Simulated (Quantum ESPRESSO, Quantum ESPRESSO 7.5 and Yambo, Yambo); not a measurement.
# A GW chain in Yambo: SnI2 (1T monolayer)

Aim: the G0W0 gap of SnI2 (1T monolayer) on PBE, step by step.

Main program and level: Quantum ESPRESSO 7.5 and Yambo 5.3.0; PBE and many-body steps on it, plane waves.

### Step 1. Set-up

The cell holds 3 atoms: 1 Sn and 2 I. Cell: a = 4.579 Å, b = 4.579 Å, c = 16.000 Å, α = 90.0°, β = 90.0°, γ = 120.0°. Vacuum lies along c.

The structure was relaxed with PBE. The runs that relaxed it are not among those shown. Spin-orbit coupling is left out unless a step names it.

### Step 2. Ground state

This step: Quantum ESPRESSO 7.5; DFT, PBE, plane waves, norm-conserving pseudopotentials.

The ground-state density comes first.

pw.in reads:

```
&control
  calculation = 'scf'
  prefix = 'x'
  outdir = 'o'
  pseudo_dir = 'pseudo'
/
&system
  ibrav = 0
  nat = 3
  ntyp = 2
  ecutwfc = 84.0
  nbnd = 41
  force_symmorphic = .true.
/
&electrons
  conv_thr = 1e-10
  electron_maxstep = 80
  mixing_beta = 0.5
/
ATOMIC_SPECIES
  Sn 118.71 Sn.upf
  I 126.9 I.upf
CELL_PARAMETERS angstrom
  4.5785709491 0.0000000002 0.0000000000
  -2.2892854747 3.9651587548 0.0000000000
  0.0000000000 0.0000000000 16.0000000000
ATOMIC_POSITIONS crystal
  Sn 0.0000000000 0.0000000000 0.5000000000
  I 0.3333333333 0.6666666667 0.6153960263
  I 0.6666666667 0.3333333333 0.3846039737
K_POINTS automatic
  9 9 1 0 0 0
```

Run with:

```console
$ OMP_NUM_THREADS=1 mpirun -n 4 pw.x -nk 4 -in pw.in > pw.out
```

Log:

```text
Program PWSCF v.7.5 starts

     This program is part of the open-source Quantum ESPRESSO suite
     for quantum simulation of materials; please cite
         "P. Giannozzi et al., J. Phys.:Condens. Matter 21 395502 (2009);
         "P. Giannozzi et al., J. Phys.:Condens. Matter 29 465901 (2017);
         "P. Giannozzi et al., J. Chem. Phys. 152 154105 (2020);
     in publications or presentations arising from this work. More details at
     Message from routine setup:
     using ibrav=0 with symmetry is DISCOURAGED, use correct ibrav instead

     G-vector sticks info

     bravais-lattice index     =            0
     lattice parameter (alat)  =       8.6522  a.u.
     unit-cell volume          =    1960.2304 (a.u.)^3
     number of atoms/cell      =            3
     number of atomic types    =            2
     number of electrons       =        72.00
     number of Kohn-Sham states=           41
     kinetic-energy cutoff     =      84.0000  Ry
     charge density cutoff     =     336.0000  Ry
     scf convergence threshold =      1.0E-10
     mixing beta               =       0.5000
     number of iterations used =            8  plain     mixing
     Exchange-correlation= PBE
                           (   1   4   3   4   0   0   0)

     celldm(1)=   8.652245  celldm(2)=   0.000000  celldm(3)=   0.000000
     celldm(4)=   0.000000  celldm(5)=   0.000000  celldm(6)=   0.000000

     crystal axes: (cart. coord. in units of alat)
               a(1) = (   1.000000   0.000000   0.000000 )
               a(2) = (  -0.500000   0.866025   0.000000 )
               a(3) = (   0.000000   0.000000   3.494540 )

     reciprocal axes: (cart. coord. in units 2 pi/alat)
               b(1) = (  1.000000  0.577350 -0.000000 )
               b(2) = ( -0.000000  1.154701  0.000000 )
               b(3) = (  0.000000 -0.000000  0.286161 )
     Pseudo is Norm-conserving + core correction, Zval = 22.0
     Generated using ONCVPSP code by D. R. Hamann
     Using radial grid of 1628 points,  6 beta functions with:
     Pseudo is Norm-conserving + core correction, Zval = 25.0
     Generated using ONCVPSP code by D. R. Hamann
     Using radial grid of 1188 points,  8 beta functions with:
     Sn               22.00   118.71000     Sn( 1.00)
     I                25.00   126.90000     I ( 1.00)

     12 Sym. Ops., with inversion, found

   Cartesian axes

     site n.     atom                  positions (alat units)
         1        Sn     tau(   1) = (   0.0000000   0.0000000   1.7472701  )
         2        I      tau(   2) = (  -0.0000000   0.5773503   2.1505261  )
         3        I      tau(   3) = (   0.5000000   0.2886751   1.3440140  )

     number of k points=    12
                       cart. coord. in units 2pi/alat
        k(    1) = (   0.0000000   0.0000000   0.0000000), wk =   0.0246914
        k(    2) = (  -0.0000000   0.1283001   0.0000000), wk =   0.1481481
        k(    3) = (  -0.0000000   0.2566001   0.0000000), wk =   0.1481481
        k(    4) = (  -0.0000000   0.3849002   0.0000000), wk =   0.1481481
        k(    5) = (  -0.0000000   0.5132002   0.0000000), wk =   0.1481481
        k(    6) = (   0.1111111   0.1924501   0.0000000), wk =   0.1481481
        k(    7) = (   0.1111111   0.3207501   0.0000000), wk =   0.2962963
        k(    8) = (   0.1111111   0.4490502   0.0000000), wk =   0.2962963
        k(    9) = (   0.1111111   0.5773503   0.0000000), wk =   0.1481481
        k(   10) = (   0.2222222   0.3849002   0.0000000), wk =   0.1481481
        k(   11) = (   0.2222222   0.5132002   0.0000000), wk =   0.2962963
        k(   12) = (   0.3333333   0.5773503   0.0000000), wk =   0.0493827

     Dense  grid:   203955 G-vectors     FFT dimensions: (  54,  54, 180)

     Initial potential from superposition of free atoms

     starting charge      71.9983, renormalised to      72.0000
     Starting wfcs are   39 randomized atomic wfcs +    2 random wfcs

     per-process dynamical memory:   184.2 Mb

     Self-consistent Calculation

     iteration #  1     ecut=    84.00 Ry     beta= 0.50

     Threshold (ethr) on eigenvalues was too large:
     Diagonalizing with lowered threshold

     total energy              =   -1694.11965602 Ry
     estimated scf accuracy    <       0.04882198 Ry

     iteration #  2     ecut=    84.00 Ry     beta= 0.50

     total energy              =   -1694.12949508 Ry
     estimated scf accuracy    <       0.02074797 Ry

     iteration #  3     ecut=    84.00 Ry     beta= 0.50

     total energy              =   -1694.13413011 Ry
     estimated scf accuracy    <       0.00146231 Ry

     iteration #  4     ecut=    84.00 Ry     beta= 0.50

     total energy              =   -1694.13436250 Ry
     estimated scf accuracy    <       0.00012468 Ry

     iteration #  5     ecut=    84.00 Ry     beta= 0.50

     total energy              =   -1694.13437659 Ry
     estimated scf accuracy    <       0.00000957 Ry

     iteration #  6     ecut=    84.00 Ry     beta= 0.50

     total energy              =   -1694.13437853 Ry
     estimated scf accuracy    <       0.00000039 Ry

     iteration #  7     ecut=    84.00 Ry     beta= 0.50

     total energy              =   -1694.13437865 Ry
     estimated scf accuracy    <       0.00000004 Ry

     iteration #  8     ecut=    84.00 Ry     beta= 0.50

     total energy              =   -1694.13437866 Ry
     estimated scf accuracy    <          2.9E-09 Ry

     iteration #  9     ecut=    84.00 Ry     beta= 0.50

     total energy              =   -1694.13437867 Ry
     estimated scf accuracy    <          9.8E-10 Ry

     iteration # 10     ecut=    84.00 Ry     beta= 0.50

     End of self-consistent calculation

          k = 0.0000 0.0000 0.0000 ( 25553 PWs)   bands (ev):

  -175.2410-175.2410-129.7095-122.1703-122.1703-122.1695-122.1695-122.1695
  -122.1695 -85.4834 -85.4804 -85.4804 -44.7839 -44.7839 -44.7835 -44.7835
   -44.7829 -44.7823 -44.7823 -44.7801 -44.7791 -44.7791 -21.6317 -21.6305
   -21.6305 -21.6281 -21.6281 -12.8216 -12.4125  -6.5062  -2.1523  -1.9373
    -1.9373  -1.7628  -1.7628  -1.1842   1.2571   2.1244   2.1244   4.5346
     4.9900

          k =-0.0000 0.1283 0.0000 ( 25508 PWs)   bands (ev):

  -175.2410-175.2410-129.7095-122.1703-122.1703-122.1695-122.1695-122.1695
  -122.1695 -85.4834 -85.4804 -85.4804 -44.7831 -44.7825 -44.7822 -44.7816
   -44.7815 -44.7812 -44.7811 -44.7797 -44.7791 -44.7784 -21.6314 -21.6307
   -21.6298 -21.6284 -21.6281 -12.7784 -12.3899  -6.5411  -2.4286  -2.1536
    -2.1192  -2.0025  -1.7135  -0.9114   1.5809   2.1166   2.2436   4.7263
     5.0044

          k =-0.0000 0.2566 0.0000 ( 25496 PWs)   bands (ev):

  -175.2410-175.2410-129.7095-122.1703-122.1703-122.1695-122.1695-122.1695
  -122.1695 -85.4834 -85.4804 -85.4804 -44.7832 -44.7832 -44.7820 -44.7814
   -44.7812 -44.7811 -44.7795 -44.7788 -44.7783 -44.7780 -21.6327 -21.6304
   -21.6290 -21.6286 -21.6271 -12.6615 -12.3344  -6.6544  -3.1074  -2.5167
    -2.4121  -2.0526  -1.7320  -0.8551   1.8301   2.4969   2.5978   4.9734
     5.1243

          k =-0.0000 0.3849 0.0000 ( 25478 PWs)   bands (ev):

     [... further k-points ...]

     highest occupied, lowest unoccupied level (ev):    -0.7935    1.2571

!    total energy              =   -1694.13437867 Ry
     estimated scf accuracy    <          1.9E-11 Ry

     The total energy is the sum of the following terms:
     one-electron contribution =   -3516.31965727 Ry
     hartree contribution      =    1693.57612190 Ry
     xc contribution           =    -212.56626342 Ry
     ewald contribution        =     341.17542012 Ry

     convergence has been achieved in  10 iterations

     XML data file, charge density, pseudopotentials, collected wavefunctions

=------------------------------------------------------------------------------=
   JOB DONE.
=------------------------------------------------------------------------------=
```

The job ended after 81 s (4 MPI ranks of Arm Neoverse V1, shared host; peak memory 1.1 GiB).

Numbers from this step:

* total energy: -23049.8725 eV
* gap: 2.051 eV
* k of the valence top: 0.1111, 0.1111, 0
* k of the conduction bottom: 0, 0, 0
* least direct gap: 2.441 eV

The gap is indirect, with the least direct gap 0.39 eV higher.

### Step 3. Empty states on the mesh, 6×6×1 mesh, 172 bands

The sums over transitions need many empty states on a uniform mesh; this step solves for them.

Edit pw.in of step 2 so:

```diff
@@ -1,3 +1,3 @@
 &control
-  calculation = 'scf'
+  calculation = 'nscf'
   prefix = 'x'
@@ -11,3 +11,3 @@
   ecutwfc = 84.0
-  nbnd = 41
+  nbnd = 172
   force_symmorphic = .true.
@@ -15,5 +15,6 @@
 &electrons
-  conv_thr = 1e-10
+  conv_thr = 1e-9
   electron_maxstep = 80
-  mixing_beta = 0.5
+  diago_full_acc = .true.
+  diago_thr_init = 5e-6
 /
@@ -31,2 +32,2 @@
 K_POINTS automatic
-  9 9 1 0 0 0
+  6 6 1 0 0 0
```

Log:

```text
[banner, memory and clock lines left out]
Program PWSCF v.7.5 starts

     Atomic positions and unit cell read from directory:
     o/x.save/

     Message from routine setup:
     using ibrav=0 with symmetry is DISCOURAGED, use correct ibrav instead

     G-vector sticks info

     bravais-lattice index     =            0
     lattice parameter (alat)  =       8.6522  a.u.
     unit-cell volume          =    1960.2304 (a.u.)^3
     number of atoms/cell      =            3
     number of atomic types    =            2
     number of electrons       =        72.00
     number of Kohn-Sham states=          172
     kinetic-energy cutoff     =      84.0000  Ry
     charge density cutoff     =     336.0000  Ry
     Exchange-correlation= PBE
                           (   1   4   3   4   0   0   0)

     celldm(1)=   8.652245  celldm(2)=   0.000000  celldm(3)=   0.000000
     celldm(4)=   0.000000  celldm(5)=   0.000000  celldm(6)=   0.000000

     crystal axes: (cart. coord. in units of alat)
               a(1) = (   1.000000   0.000000   0.000000 )
               a(2) = (  -0.500000   0.866025   0.000000 )
               a(3) = (   0.000000   0.000000   3.494540 )

     reciprocal axes: (cart. coord. in units 2 pi/alat)
               b(1) = (  1.000000  0.577350 -0.000000 )
               b(2) = ( -0.000000  1.154701  0.000000 )
               b(3) = (  0.000000 -0.000000  0.286161 )
     Pseudo is Norm-conserving + core correction, Zval = 22.0
     Generated using ONCVPSP code by D. R. Hamann
     Using radial grid of 1628 points,  6 beta functions with:
     Pseudo is Norm-conserving + core correction, Zval = 25.0
     Generated using ONCVPSP code by D. R. Hamann
     Using radial grid of 1188 points,  8 beta functions with:
     Sn               22.00   118.71000     Sn( 1.00)
     I                25.00   126.90000     I ( 1.00)

     12 Sym. Ops., with inversion, found

   Cartesian axes

     site n.     atom                  positions (alat units)
         1        Sn     tau(   1) = (   0.0000000   0.0000000   1.7472701  )
         2        I      tau(   2) = (  -0.0000000   0.5773503   2.1505261  )
         3        I      tau(   3) = (   0.5000000   0.2886751   1.3440140  )

     number of k points=     7
                       cart. coord. in units 2pi/alat
        k(    1) = (   0.0000000   0.0000000   0.0000000), wk =   0.0555556
        k(    2) = (  -0.0000000   0.1924501   0.0000000), wk =   0.3333333
        k(    3) = (  -0.0000000   0.3849002   0.0000000), wk =   0.3333333
        k(    4) = (   0.0000000  -0.5773503   0.0000000), wk =   0.1666667
        k(    5) = (   0.1666667   0.2886751   0.0000000), wk =   0.3333333
        k(    6) = (   0.1666667   0.4811252   0.0000000), wk =   0.6666667
        k(    7) = (   0.3333333   0.5773503   0.0000000), wk =   0.1111111

     Dense  grid:   203955 G-vectors     FFT dimensions: (  54,  54, 180)

     The potential is recalculated from file :
     o/x.save/charge-density

     Starting wfcs are   39 randomized atomic wfcs +  133 random wfcs

     Band Structure Calculation

     End of band structure calculation

          k = 0.0000 0.0000 0.0000 ( 25553 PWs)   bands (ev):

  -175.2410-175.2410-129.7095-122.1703-122.1703-122.1695-122.1695-122.1695
  -122.1695 -85.4834 -85.4804 -85.4804 -44.7839 -44.7839 -44.7835 -44.7835
   -44.7829 -44.7822 -44.7822 -44.7801 -44.7791 -44.7791 -21.6317 -21.6305
   -21.6305 -21.6281 -21.6281 -12.8216 -12.4125  -6.5062  -2.1523  -1.9372
[...]
[... 10 further rows ...]
[...]
34.3105  34.4027  34.4027  34.4942

          k =-0.0000 0.1925 0.0000 ( 25472 PWs)   bands (ev):

  -175.2410-175.2410-129.7095-122.1703-122.1703-122.1695-122.1695-122.1695
[...]
[... 10 further rows ...]
[...]
34.5408  34.7122  34.7894  34.8972

          k =-0.0000 0.3849 0.0000 ( 25478 PWs)   bands (ev):

  -175.2410-175.2410-129.7095-122.1703-122.1703-122.1695-122.1695-122.1695
[...]
15.6135  15.7758  16.3381  16.5247  16.6922  17.0156  17.0632  17.4949
     [... 10 further rows ...]
    32.8134  32.9962  33.0787  33.4589  33.5949  33.5997  33.9934  34.1449
    34.2204  34.3534  34.6955  34.8221

          k = 0.0000-0.5774 0.0000 ( 25470 PWs)   bands (ev):

     [... further k-points ...]

     highest occupied, lowest unoccupied level (ev):    -0.8215    1.2571

     XML data file, pseudopotentials, collected wavefunctions
```

It took 2.7 min on 4 MPI ranks; peak memory 1.9 GiB; 11 min of CPU time.

This step gave:

```yaml
gap: 2.079 eV
k_of_the_valence_top: 0.1667, 0.1667, 0
k_of_the_conduction_bottom: 0, 0, 0
least_direct_gap: 2.441 eV
k_points_computed: 7
lowest_point_of_the_top_converged_band_above_the_valence_top: 34.80 eV
```

On this mesh the gap is 2.079 eV.

### Step 4. Conversion and set-up

This step: Yambo 5.3.0; conversion and set-up on PBE, plane waves, norm-conserving pseudopotentials.

The states are converted to the many-body program's format and the q mesh is built.

Run with:

```console
$ (cd o/x.save; p2y > p2y.log; mv SAVE ../..); yambo > setup.log
```

Log:

```text
 Yambo, version 5.3.0

 [02] CORE Variables Setup
 =========================

  [02.01] Unit cells
  ==================

  Cell kind             :  HCP
  Atoms in the cell     :  Sn  I
  number of Sn atoms    :  1
  number of I  atoms    :  2

  List of atomic masses
  Mass of Sn    :  118.7100
  Mass of I     :  126.9000

  List of atomic coordinates    : [cc]
  Sn1       :   0.00000   0.00000  15.11781  order 1
  I1       : -0.62159E-09   4.9954       18.607      order 2
  I2       :   4.32612   2.49769  11.62874  order 3

  Alat factors          :   8.65225   7.49306  30.23562 [a.u.]
  Direct lattice volume :   1960.23    [a.u.]
  Direct lattice vectors:  A[ 1 ]  A[ 2 ]  A[ 3 ]
   A[ 1 ]:   1.0000      0.50439E-10   0.0000      [iru]
    8.6522      0.37795E-09   0.0000      [cc]
   A[ 2 ]: -0.500000  1.000000  0.000000  [iru]
  -4.326123  7.493064  0.000000  [cc]
   A[ 3 ]:  0.000000  0.000000  1.000000  [iru]
    0.00000   0.00000  30.23562  [cc]

  Recip. lattice volume :  0.126541 [a.u.]
  Recip. lattice vectors:  B[ 1 ]  B[ 2 ]  B[ 3 ]
   B[ 1 ]:  1.000000  0.500000  0.000000  [iku]
   0.726191  0.419267 -0.000000  [cc]
   B[ 2 ]: -0.50439E-10   1.0000       0.0000      [iku]
  -0.36629E-10  0.83853       0.0000      [cc]
   B[ 3 ]:  0.000000  0.000000  1.000000  [iku]
   0.000000 -0.000000  0.207807  [cc]

  [02.02] Symmetries
  ==================

  Inversion symmetry    : yes
  Spatial inversion     : yes
  Inversion index       :   7
  K-space Time-reversal : no
  Magnetic symmetries   : no
  Group table correct   : yes
  Symmetries units      :  [cc]

   [S  1]:   1.0000     -0.91480E-26   0.0000      0.92623E-17   1.0000       0.0000       0.0000       0.0000       1.0000
   [S  2]:   1.0000      0.87364E-10   0.0000      0.75659E-10  -1.0000       0.0000       0.0000       0.0000      -1.0000
   [S  3]: -0.500000  0.866025  0.000000 -0.866025 -0.500000  0.000000  0.000000  0.000000  1.000000
[...]
[S 11]:  0.500000  0.866025  0.000000  0.866025 -0.500000  0.000000  0.000000  0.000000  1.000000
   [S 12]:  0.500000 -0.866025  0.000000 -0.866025 -0.500000  0.000000  0.000000  0.000000  1.000000

  [02.03] Reciprocal space
  ========================

  nG shells         :   8768
  nG charge         :  203955
  nG WFs            :  29557
  nC WFs            :  25553
  G-vecs. in first 80 shells:  [ Number ]
     1    3    5    7    9   15   27   39   41
    53   65   67   79   85   87   99  111  123
   135  137  149  155  167  179  191  203  215
[...]
803   815   827   839   851   863   875   887
  ...
  Shell energy in first 80 shells:  [ mHa ]
[...]
3238.30      3250.49      3358.45      3460.81      3509.59      3518.99      3565.47      3649.04      3667.33
    3703.92      3842.87      3941.43      4000.61      4018.90      4163.95      4209.93      4218.83      4222.13
[...]
K/Q-points units:
  rlu = crystal or reduced units; cc = cartesian coordinates; iku = interal k-units

  K [1]          [rlu]:  0.000000  0.000000  0.000000
         WF components:  25553
  K [2]          [rlu]:  0.47476E-26  0.16667       0.0000
         WF components:  25472
  K [3]          [rlu]:  0.30329E-26  0.33333       0.0000
         WF components:  25478
  K [4]          [rlu]: -0.60030E-26 -0.50000       0.0000
         WF components:  25470
  K [5]          [rlu]:  0.166667  0.166667  0.000000
         WF components:  25499
  K [6]          [rlu]:  0.166667  0.333333  0.000000
         WF components:  25487
  K [7]          [rlu]:  0.333333  0.333333  0.000000
         WF components:  25434

  [02.05] Energies & Occupations
  ==============================

  [X] === General ===
  [X] Electronic Temperature                        :  0.000000  0.000000 [eV K]
  [X] Bosonic    Temperature                        :  0.000000  0.000000 [eV K]
  [X] Finite Temperature mode                       : no
  [X] El. density                                   :  0.24787E+24 [cm-3]
  [X] Fermi Level                                   : -0.821484 [eV]

  [X] === Gaps and Widths ===
  [X] Conduction Band Min                           :  2.078552 [eV]
  [X] Valence Band Max                              :  0.000000 [eV]
  [X] Filled Bands                                  :   36
  [X] Empty Bands                                   :   37  172
  [X] Direct Gap                                    :  2.441304 [eV]
  [X] Direct Gap localized at k                     :  1
  [X] Indirect Gap                                  :  2.078552 [eV]
  [X] Indirect Gap between kpts                     :   5   1
  [X] Last valence band width                       :  0.565941 [eV]
  [X] 1st conduction band width                     :  1.473940 [eV]

  E @ K [1]:  [eV]
  -174.4195 -174.4195 -128.8880 -121.3488 -121.3488 -121.3480 -121.3480 -121.3480
[...]
occ @ K [1]
[...]
E @ K [2]:  [eV]
[...]
occ @ K [2]
[...]
E @ K [3]:  [eV]
[...]
occ @ K [3]
[...]
E @ K [4]:  [eV]
[...]
occ @ K [4]
[...]
E @ K [5]:  [eV]
[...]
occ @ K [5]
[...]
E @ K [6]:  [eV]
[...]
occ @ K [6]
[...]
E @ K [7]:  [eV]
[...]
occ @ K [7]
[...]
0.000000  0.000000  0.000000  0.000000  0.000000  0.000000  0.000000  0.000000
   0.000000  0.000000  0.000000  0.000000  0.000000  0.000000  0.000000  0.000000

 [03] Transferred momenta grid and indexing
 ==========================================

 IBZ Q-points                                      :   7
 BZ  Q-points                                      :   36

 K/Q-points units:
 rlu = crystal or reduced units; cc = cartesian coordinates; iku = interal k-units

 Q [1]          [rlu]:  0.000000  0.000000  0.000000
 Q [2]          [rlu]:  0.17825E-17  0.16667       0.0000
 Q [3]          [rlu]:  0.35651E-17  0.33333       0.0000
 Q [4]          [rlu]: -0.53476E-17 -0.50000       0.0000
 Q [5]          [rlu]:  0.166667  0.166667  0.000000
 Q [6]          [rlu]:  0.166667  0.333333  0.000000
 Q [7]          [rlu]:  0.333333  0.333333  0.000000

  [03.01] X indexes
  =================

   [03.01.01] Sigma indexes
   ========================

 [06] Game Over & Game summary
```

(Continued in part 2 of 2.)

[Paths, hosts, dates, memory and timing lines, banners, echoed tables and standing remarks are left out of the program output.]

[Logs are printed without paths, hosts, clocks, repeated set-up lines and the standing remarks that a program may print on its own settings, such as how far it seeks lower states.]

[Runs of the session that timed out or met a known fault of the program may be left out.]

[Hosts, paths, dates, database ids (printed as entryN), source tags and the programs' standing remarks are cut or masked in the printed files.]
